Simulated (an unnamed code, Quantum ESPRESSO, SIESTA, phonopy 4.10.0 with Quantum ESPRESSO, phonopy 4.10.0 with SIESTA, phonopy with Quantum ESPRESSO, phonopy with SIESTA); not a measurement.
## GeCl2 (P-3m1): what a setting does to phonons from forces

Which setting is enough for the force constants of GeCl2 (P-3m1)?

Main program and level: Quantum ESPRESSO 7.5; DFT LDA, plane waves, GBRV ultrasoft pseudopotentials (first level).

Most raw output is cut from this account.

**1. The starting structure**

The cell holds 3 atoms: 1 Ge and 2 Cl. Its edges and angles: a = 3.850 Å, b = 3.850 Å, c = 20.000 Å, α = 90.0°, β = 90.0°, γ = 120.0°. Vacuum lies along c.

Coordinates:

```cif
data_structure
_symmetry_space_group_name_H-M 'P 1'
_symmetry_Int_Tables_number 1
_cell_length_a 3.8500
_cell_length_b 3.8500
_cell_length_c 20.0000
_cell_angle_alpha 90.000
_cell_angle_beta 90.000
_cell_angle_gamma 120.000
_cell_volume 256.73
loop_
_atom_site_label
_atom_site_type_symbol
_atom_site_fract_x
_atom_site_fract_y
_atom_site_fract_z
_atom_site_occupancy
Ge1 Ge 0.00000 0.00000 0.50000 1
Cl2 Cl 0.33333 0.66667 0.56750 1
Cl3 Cl 0.66667 0.33333 0.43250 1
```

**2. A probe with smearing**

A cheap run with smearing and empty bands tells whether the crystal has a gap, which sets the smearing width and the k meshes later on.

This step: DFT LDA, scalar-relativistic, plane waves, PAW; PAW set soft_1 (unnamed code).

input.yaml reads:

```yaml
crystal:
  lattice:
    - [3.85, 0.0, 0.0]
    - [-1.925, 3.3342, 0.0]
    - [0.0, 0.0, 20.0]
  atoms:
    - { symbol: Ge, position: [0.0, 0.0, 0.5] }
    - { symbol: Cl, position: [0.333333, 0.666667, 0.5675] }
    - { symbol: Cl, position: [0.666667, 0.333333, 0.4325] }
kpoints:
  mp_grid: { grid: [6, 6, 1] }
hamiltonian:
  xc: lda
  pseudopotentials: { kind: paw, paw: { folder: soft_1 }, xc_functional: pbe }
scf:
  occupations: { method: gaussian, width: 0.1 }
output:
  forces: true
  stress: true
  eigenvalues: true
```

Launch:

```console
$ dft run input.yaml --threads 4 --pin off --max-ram 9216MiB --backend cpu --events-out ev --progress --plain --runs-dir out
```

Run time: 0.8 s. Hardware: 4 threads of Arm Neoverse V1, shared host; peak memory 0.41 GiB; 2.5 s of CPU time.

Worked out from the results:

| Property | Result |
| --- | --- |
| gap on the k-mesh | 2.020 eV |
| area per atom | 4.279 Å² |

A gap of 2.0 eV opens on this mesh, so the crystal is taken as an insulator.

**3. The level's own cell, Quantum ESPRESSO LDA**

A level has its own equilibrium cell, which is sought here; levels that aren't relaxed below take the first one's cell. Plane waves with GBRV ultrasoft potentials: the basis doesn't move with the atoms and converges with the cutoff.

This step: DFT LDA, plane waves, GBRV ultrasoft pseudopotentials (Quantum ESPRESSO 7.5).

relax.py reads:

```python
import os
import numpy as np
from ase.io import read, write
from ase.calculators.espresso import Espresso, EspressoProfile
from ase.constraints import FixSymmetry
from ase.optimize import BFGS
from ase.filters import FrechetCellFilter

def calculator(label):
    return Espresso(profile=EspressoProfile(command='mpirun -n 4 pw.x -nk 4', pseudo_dir=os.path.abspath('pseudo')), directory=label,
                    pseudopotentials={'Ge': 'Ge.upf', 'Cl': 'Cl.upf'}, kpts=(9, 9, 1),
                    input_data=dict(ecutwfc=61.0, ecutrho=366.0, occupations='smearing', smearing='gaussian', degauss=0.002, conv_thr=1e-10,
                                    mixing_beta=0.7, electron_maxstep=200, tprnfor=True, tstress=True, disk_io='none'))

atoms = read('POSCAR')
atoms.set_constraint(FixSymmetry(atoms, symprec=1e-3))
atoms.calc = calculator('relax')
opt = BFGS(FrechetCellFilter(atoms, mask=[1, 1, 0, 0, 0, 1]), trajectory='relax.traj')
if not opt.run(fmax=0.002, steps=80):
    raise RuntimeError('relaxation not converged')
print('cell', atoms.cell.cellpar().round(4), 'volume per atom', round(atoms.get_volume() / len(atoms), 4))
```

POSCAR reads:

```
Ge Cl
 1.0000000000000000
     3.8500000000000001    0.0000000000000000    0.0000000000000000
    -1.9250000000000000    3.3342000000000001    0.0000000000000000
     0.0000000000000000    0.0000000000000000   20.0000000000000000
 Ge  Cl 
   1   2
Direct
  0.0000000000000000  0.0000000000000000  0.5000000000000000
  0.3333330000000000  0.6666670000000000  0.5675000000000000
  0.6666670000000000  0.3333330000000000  0.4325000000000001
```

Launch:

```console
$ python relax.py
```

The steps of the relaxation:

```csv
step,energy less that of the first step (eV),largest force (eV/Å),volume (Å³)
1,0.0000,0.4398,256.73
2,-0.0063,0.3931,257.24
3,-0.0282,0.0851,260.39
4,-0.0291,0.0620,260.31
5,-0.0331,0.0192,258.67
6,-0.0374,0.0711,255.50
7,-0.0416,0.0746,250.84
8,-0.0430,0.0283,248.56
9,-0.0431,0.0026,248.42
10,-0.0431,0.0001,248.52
```

```csv
cell as run,before,after,change
a (Å),3.850,3.788,-1.6 %
b (Å),3.850,3.788,-1.6 %
```

The atoms that moved most (Å, along periodic axes as changes of fractional coordinates times the final cell, across vacuum about the mean position):

```csv
atom,dx,dy,dz,length
Cl2,0.000,0.000,0.120,0.120
Cl3,0.000,0.000,-0.120,0.120
```

Final coordinates:

```
CELL_PARAMETERS angstrom
3.78792 0.00000 0.00000
-1.89396 3.28043 0.00000
0.00000 0.00000 20.00000
ATOMIC_POSITIONS crystal
Ge 0.00000 0.00000 0.50000
Cl 0.33333 0.66667 0.57348
Cl 0.66667 0.33333 0.42652
```

Worked out from the results:

| Property | Result |
| --- | --- |
| area per atom | 4.142 Å² |

The cutoff is raised for this step, since the stress converges more slowly than the forces and a low one would shrink the cell.

**4. Forces on displaced atoms, Quantum ESPRESSO LDA (own cell)**

At the zone centre all cells move alike, so single atoms of the unit cell are moved, by 0.02 Å along the few directions that symmetry leaves unlike. A plane-wave run of another program serves as the yardstick of the series.

forces.py reads:

```python
import os
import numpy as np
from ase.io import read, write
from ase.calculators.espresso import Espresso, EspressoProfile
from glob import glob

def calculator(label):
    return Espresso(profile=EspressoProfile(command='mpirun -n 4 pw.x -nk 4', pseudo_dir=os.path.abspath('pseudo')), directory=label,
                    pseudopotentials={'Ge': 'Ge.upf', 'Cl': 'Cl.upf'}, kpts=(9, 9, 1),
                    input_data=dict(ecutwfc=45.0, ecutrho=270.0, occupations='smearing', smearing='gaussian', degauss=0.002, conv_thr=1e-10,
                                    mixing_beta=0.7, electron_maxstep=200, tprnfor=True, tstress=False, disk_io='none'))

forces = []
for name in sorted(glob('POSCAR-*')):
    atoms = read(name, format='vasp')
    atoms.calc = calculator(name.replace('POSCAR', 'disp'))
    forces.append(atoms.get_forces())
    print(name, 'energy', round(atoms.get_potential_energy(), 6), 'eV  largest force', round(float(abs(forces[-1]).max()), 5), 'eV/A', flush=True)
np.save('forces.npy', np.array(forces))
```

POSCAR reads:

```
Ge Cl
 1.0000000000000000
     3.7879152054379399    0.0000000000000000    0.0000000000000000
    -1.8939576027189700    3.2804307952906067    0.0000000000000000
     0.0000000000000000    0.0000000000000000   20.0000000000000000
 Ge  Cl 
   1   2
Direct
  0.0000000000000000  0.0000000000000000  0.5000000000000000
  0.3333333333333334  0.6666666666666667  0.5734795000000000
  0.6666666666666666  0.3333333333333334  0.4265205000000000
```

displace.py reads:

```python
import phonopy
from phonopy.interface.calculator import read_crystal_structure, write_supercells_with_displacements

cell, info = read_crystal_structure('POSCAR', interface_mode='vasp')
ph = phonopy.Phonopy(cell, supercell_matrix=[1, 1, 1], primitive_matrix='P')
ph.generate_displacements(distance=0.02, is_diagonal=False)
write_supercells_with_displacements('vasp', ph.supercell, ph.supercells_with_displacements)
ph.save('phonopy_disp.yaml')
print(len(ph.supercells_with_displacements), 'displaced supercells of', len(ph.supercell), 'atoms')
```

Launch:

```console
$ python displace.py
$ python forces.py
```

The largest force components lie between 0.014 and 0.19 eV/Å. The forces are taken at 45 Ry, well under the cutoff of the relaxation, so they carry a larger basis error.

**5. Force constants by phonopy, Quantum ESPRESSO LDA (own cell)**

Forces over shifts give the constants, symmetry fills in the rest, and the drift of the forces is removed so that the acoustic modes vanish at Γ.

phonons.py reads:

```python
import numpy as np
import phonopy

ph = phonopy.load('phonopy_disp.yaml', produce_fc=False, is_nac=False)
f = np.load('forces.npy')
ph.forces = f - f.mean(axis=1, keepdims=True)
ph.produce_force_constants()
ph.symmetrize_force_constants()
ph.run_qpoints([[0, 0, 0]])
print('THz', np.round(ph.qpoints.frequencies[0], 3))
ph.set_irreps([0, 0, 0], degeneracy_tolerance=0.05)
ph.show_irreps()
```

Launch:

```console
$ python phonons.py
```

Worked out from the results:

* highest optical zone-centre mode (no LO-TO term): 266.4 cm⁻¹
* lowest optical zone-centre mode: 74.05 cm⁻¹

No LO-TO term; unit eigenvectors of the mass-weighted matrix. Modes at Γ, with each element's share of the kinetic energy:

```
mode  frequency (cm⁻¹)  Ge %  Cl %
   1               0.0    51    49
   2               0.0    51    49
   3               0.0    51    49
   4              74.0    49    51
   5              74.0    49    51
   6             164.8     0   100
   7             164.8     0   100
   8             201.9     0   100
   9             266.4    49    51
```

Displacements in mode 4 (74.0 cm⁻¹), the largest set to 1:
```
Ge1  0.00  0.98  0.00
Cl2  0.00 -1.00  0.00
Cl3  0.00 -1.00  0.00
```

Displacements in mode 9 (266.4 cm⁻¹), the largest set to 1:
```
Ge1  0.00  0.00  0.98
Cl2  0.00  0.00 -1.00
Cl3  0.00  0.00 -1.00
```

The lowest optical mode at Γ lies at 74 cm⁻¹.

**6. Forces on displaced atoms, smearing 0.1 eV**

With a gap this wide the smearing should not matter, which the series tests. Strictly confined atomic orbitals (SZ) keep the basis small; forces then carry an error of the basis and a ripple from the real-space grid.

This step: DFT LDA, numerical atomic orbitals (SZ), PseudoDojo norm-conserving pseudopotentials converted to PSML (SIESTA 5.4.2).

forces.py reads:

```python
import os
import numpy as np
from ase.io import read, write
from ase.units import Rydberg
from ase.calculators.siesta import Siesta
from ase.calculators.siesta.parameters import Species
from glob import glob

def calculator(label):
    return Siesta(label='siesta', directory=label, command='mpirun -n 4 siesta < PREFIX.fdf > PREFIX.out', xc='PW92', basis_set='SZ',
                  energy_shift=0.002 * Rydberg, mesh_cutoff=800 * Rydberg, spin='non-polarized', pseudo_path=os.path.abspath('pseudo'), symlink_pseudos=True,
                  species=[Species(symbol=e, basis_set='SZ', pseudopotential=e + '.psml') for e in ['Ge', 'Cl']],
                  fdf_arguments={'kgrid.MonkhorstPack': ['9 0 0 0.0', '0 9 0 0.0', '0 0 1 0.0'], 'SCF.DM.Tolerance': 1e-6, 'MaxSCFIterations': 200, 'SCF.MustConverge': True,
                                 'ElectronicTemperature': '0.1 eV', 'SCF.Mixer.Weight': 0.2, 'SCF.Mixer.History': 8, 'Diag.ParallelOverK': True,
                                 'Grid.CellSampling': ['0.5 0.5 0.0', '0.5 0.0 0.5', '0.0 0.5 0.5']})

forces = []
for name in sorted(glob('POSCAR-*')):
    atoms = read(name, format='vasp')
    atoms.calc = calculator(name.replace('POSCAR', 'disp'))
    forces.append(atoms.get_forces())
    print(name, 'energy', round(atoms.get_potential_energy(), 6), 'eV  largest force', round(float(abs(forces[-1]).max()), 5), 'eV/A', flush=True)
np.save('forces.npy', np.array(forces))
```

POSCAR is that of step 4.

displace.py is that of step 4.

Launch:

```console
$ python displace.py
$ python forces.py
```

The largest force components lie between 1.2 and 1.3 eV/Å.

**7. From forces to phonons, smearing 0.1 eV**

phonons.py is that of step 5.

Launch:

```console
$ python phonons.py
```

The highest optical mode goes from 266 cm⁻¹ in the first run to 312 cm⁻¹ in the same cell.

**8. Side by side: Quantum ESPRESSO LDA GBRV ultrasoft 45 (own cell) and SIESTA LDA SZ, width 0.1 eV**

Modes are matched by rank at each shared wavevector, so modes of unlike symmetry can be paired where their order differs.

Numbers from this step:

| Quantity | Value |
| --- | --- |
| root-mean-square difference | 77.99 cm⁻¹ |
| largest difference | 115.9 cm⁻¹ |

Mode numbers are those of the first run; the acoustic modes at Γ are left out. Frequencies side by side, by row:

```csv
q (reciprocal lattice),mode,Quantum ESPRESSO LDA GBRV ultrasoft 45 (own cell) (cm⁻¹),"SIESTA LDA SZ, width 0.1 eV (cm⁻¹)"
0 0 0,4,74.05,190
0 0 0,5,74.05,190
0 0 0,6,164.8,219.9
0 0 0,7,164.8,219.9
0 0 0,8,201.9,240.6
0 0 0,9,266.4,311.6
```

The largest difference on the solved modes is 115.9 cm⁻¹, 44 % of the first level's highest frequency, between 74 and 190 cm⁻¹ as paired by rank.

**9. Forces on displaced atoms, smearing 0.02 eV**

Edit forces.py of step 6 so:

```diff
@@ -13,3 +13,3 @@
                   fdf_arguments={'kgrid.MonkhorstPack': ['9 0 0 0.0', '0 9 0 0.0', '0 0 1 0.0'], 'SCF.DM.Tolerance': 1e-6, 'MaxSCFIterations': 200, 'SCF.MustConverge': True,
-                                 'ElectronicTemperature': '0.1 eV', 'SCF.Mixer.Weight': 0.2, 'SCF.Mixer.History': 8, 'Diag.ParallelOverK': True,
+                                 'ElectronicTemperature': '0.02 eV', 'SCF.Mixer.Weight': 0.2, 'SCF.Mixer.History': 8, 'Diag.ParallelOverK': True,
                                  'Grid.CellSampling': ['0.5 0.5 0.0', '0.5 0.0 0.5', '0.0 0.5 0.5']})
```

POSCAR is that of step 6.

displace.py is that of step 6.

Launch:

```console
$ python displace.py
$ python forces.py
```

The largest force components lie between 1.2 and 1.3 eV/Å.

**10. From forces to phonons, smearing 0.02 eV**

phonons.py is that of step 7.

Launch:

```console
$ python phonons.py
```

The highest optical mode goes from 266 cm⁻¹ in the first run to 312 cm⁻¹ in the same cell.

**11. The two compared: Quantum ESPRESSO LDA GBRV ultrasoft 45 (own cell) and SIESTA LDA SZ, width 0.02 eV**

Modes are paired by rank here, not by symmetry.

Mode numbers are those of the first run; the acoustic modes at Γ are left out. Frequencies side by side, by row:

```
q (reciprocal lattice)  mode  Quantum ESPRESSO LDA GBRV ultrasoft 45 (own cell) (cm⁻¹)  SIESTA LDA SZ, width 0.02 eV (cm⁻¹)
                 0 0 0     4                                                     74.05                                  190
                 0 0 0     5                                                     74.05                                  190
                 0 0 0     6                                                     164.8                                219.9
                 0 0 0     7                                                     164.8                                219.9
                 0 0 0     8                                                     201.9                                240.6
                 0 0 0     9                                                     266.4                                311.6
```

The largest difference on the solved modes is 115.9 cm⁻¹, 44 % of the first level's highest frequency, between 74 and 190 cm⁻¹ as paired by rank.

**12. Forces on displaced atoms, smearing 0.05 eV**

Edit forces.py of step 9 so:

```diff
@@ -13,3 +13,3 @@
                   fdf_arguments={'kgrid.MonkhorstPack': ['9 0 0 0.0', '0 9 0 0.0', '0 0 1 0.0'], 'SCF.DM.Tolerance': 1e-6, 'MaxSCFIterations': 200, 'SCF.MustConverge': True,
-                                 'ElectronicTemperature': '0.02 eV', 'SCF.Mixer.Weight': 0.2, 'SCF.Mixer.History': 8, 'Diag.ParallelOverK': True,
+                                 'ElectronicTemperature': '0.05 eV', 'SCF.Mixer.Weight': 0.2, 'SCF.Mixer.History': 8, 'Diag.ParallelOverK': True,
                                  'Grid.CellSampling': ['0.5 0.5 0.0', '0.5 0.0 0.5', '0.0 0.5 0.5']})
```

POSCAR is that of step 9.

displace.py is that of step 9.

Launch:

```console
$ python displace.py
$ python forces.py
```

The largest force components lie between 1.2 and 1.3 eV/Å.

**13. From forces to phonons, smearing 0.05 eV**

phonons.py is that of step 10.

Launch:

```console
$ python phonons.py
```

The highest optical mode goes from 266 cm⁻¹ in the first run to 312 cm⁻¹ in the same cell.

**14. The two compared: Quantum ESPRESSO LDA GBRV ultrasoft 45 (own cell) and SIESTA LDA SZ, width 0.05 eV**

Mode numbers are those of the first run; the acoustic modes at Γ are left out. Frequencies side by side, by row:

| q (reciprocal lattice) | mode | Quantum ESPRESSO LDA GBRV ultrasoft 45 (own cell) (cm⁻¹) | SIESTA LDA SZ, width 0.05 eV (cm⁻¹) |
| --- | --- | --- | --- |
| 0 0 0 | 4 | 74.05 | 190 |
| 0 0 0 | 5 | 74.05 | 190 |
| 0 0 0 | 6 | 164.8 | 219.9 |
| 0 0 0 | 7 | 164.8 | 219.9 |
| 0 0 0 | 8 | 201.9 | 240.6 |
| 0 0 0 | 9 | 266.4 | 311.6 |

The largest difference on the solved modes is 115.9 cm⁻¹, 44 % of the first level's highest frequency, between 74 and 190 cm⁻¹ as paired by rank.

**15. Forces on displaced atoms, smearing 0.2 eV**

Edit forces.py of step 12 so:

```diff
@@ -13,3 +13,3 @@
                   fdf_arguments={'kgrid.MonkhorstPack': ['9 0 0 0.0', '0 9 0 0.0', '0 0 1 0.0'], 'SCF.DM.Tolerance': 1e-6, 'MaxSCFIterations': 200, 'SCF.MustConverge': True,
-                                 'ElectronicTemperature': '0.05 eV', 'SCF.Mixer.Weight': 0.2, 'SCF.Mixer.History': 8, 'Diag.ParallelOverK': True,
+                                 'ElectronicTemperature': '0.2 eV', 'SCF.Mixer.Weight': 0.2, 'SCF.Mixer.History': 8, 'Diag.ParallelOverK': True,
                                  'Grid.CellSampling': ['0.5 0.5 0.0', '0.5 0.0 0.5', '0.0 0.5 0.5']})
```

POSCAR is that of step 12.

displace.py is that of step 12.

Launch:

```console
$ python displace.py
$ python forces.py
```

The largest force components lie between 1.2 and 1.3 eV/Å.

**16. Force constants by phonopy, smearing 0.2 eV**

phonons.py is that of step 13.

Launch:

```console
$ python phonons.py
```

The highest optical mode goes from 266 cm⁻¹ in the first run to 312 cm⁻¹ in the same cell.

**17. The two compared: Quantum ESPRESSO LDA GBRV ultrasoft 45 (own cell) and SIESTA LDA SZ, width 0.2 eV**

Worked out from the results:

```
largest difference : 116.0 cm⁻¹
```

(Part 1 of 2 ends here.)

[Host names and launcher messages were left out of these logs when they were recorded.]

[Logs are printed without paths, hosts, clocks, repeated set-up lines and the standing remarks that a program may print on its own settings, such as how far it seeks lower states.]

[Hosts, paths, dates, database ids (printed as entryN), source tags and the programs' standing remarks are cut or masked in the printed files.]
